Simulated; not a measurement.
Entries from a set of simulations; values are calculated unless marked as measured.

### 4-layer 2H-WS2 (2H stacking) in a perpendicular field

The cell holds 12 atoms: 8 S and 4 W. Its edges and angles: a = 3.155 Å, b = 3.155 Å, c = 39.383 Å, α = 90.0°, β = 90.0°, γ = 120.0°. Regions: layer 1: 2H-WS2, 3 atoms (2 S and 1 W); layer 2: 2H-WS2, 3 atoms (2 S and 1 W); layer 3: 2H-WS2, 3 atoms (2 S and 1 W); layer 4: 2H-WS2, 3 atoms (2 S and 1 W). Vacuum lies along c.

```xyz
12
Lattice="3.1555 0.0000 0.0000 -1.5777 2.7327 0.0000 0.0000 0.0000 39.3828" Properties=species:S:1:pos:R:3
S     0.0000    1.8218    9.0000
W     0.0000    0.0000   10.5770
S     0.0000    1.8218   12.1521
S     0.0000    0.0000   15.0809
W     0.0000    1.8218   16.6554
S     0.0000    0.0000   18.2298
S     0.0000    1.8218   21.1530
W     0.0000    0.0000   22.7274
S     0.0000    1.8218   24.3019
S     0.0000    0.0000   27.2306
W     0.0000    1.8218   28.8058
S     0.0000    0.0000   30.3828
```

```
method                                     : plane-wave DFT, PBE-D3(BJ), built-in PAW (set soft_1); PAW set soft_1 (and 1 further level or step)
program                                    : unnamed code
settings of one run                        : cutoff 420 eV, 18×18×1 k-mesh, smearing width 0.02585 eV, 4 layers, stack 4-layer 2H-WS2 (2H stacking), PAW set soft 1
cost                                       : 6 runs, 5.1 min in all on 4 threads of Intel Xeon Platinum 8488C (Sapphire Rapids), shared host (the runs of this entry)
notes                                      : The program’s warnings: xc potential rough in thin density. Semilocal functionals give gaps that are too small, and excitons are not included. Spin-orbit coupling is left out, which matters for the bands of elements this heavy.
gap without field                          : 1.04 eV
ionisation energy, upper face              : 5.08 eV
electron affinity, upper face              : 4.04 eV
equivalent conductor thickness, atoms held : 20.6 Å
```

The induced dipole equals that of a perfect conductor 20.59 Å thick, while the outer atoms lie 21.38 Å apart; an out-of-plane ε follows only once a thickness t is chosen, by 1 − 1/ε = 20.59 Å / t. The gap goes from 1.04 eV to 0.68 eV at 0.3 V/Å.

[Logs are printed without paths, hosts, clocks, repeated set-up lines and the standing remarks that a program may print on its own settings, such as how far it seeks lower states.]

[Hosts, paths, dates, database ids (printed as entryN), source tags and the programs' standing remarks are cut or masked in the printed files.]

[Maps of the electrostatic potential energy from the program leave out the sawtooth potential of an applied field or a dipole correction, so their vacuum need not be flat; planar profiles and work functions include it.]
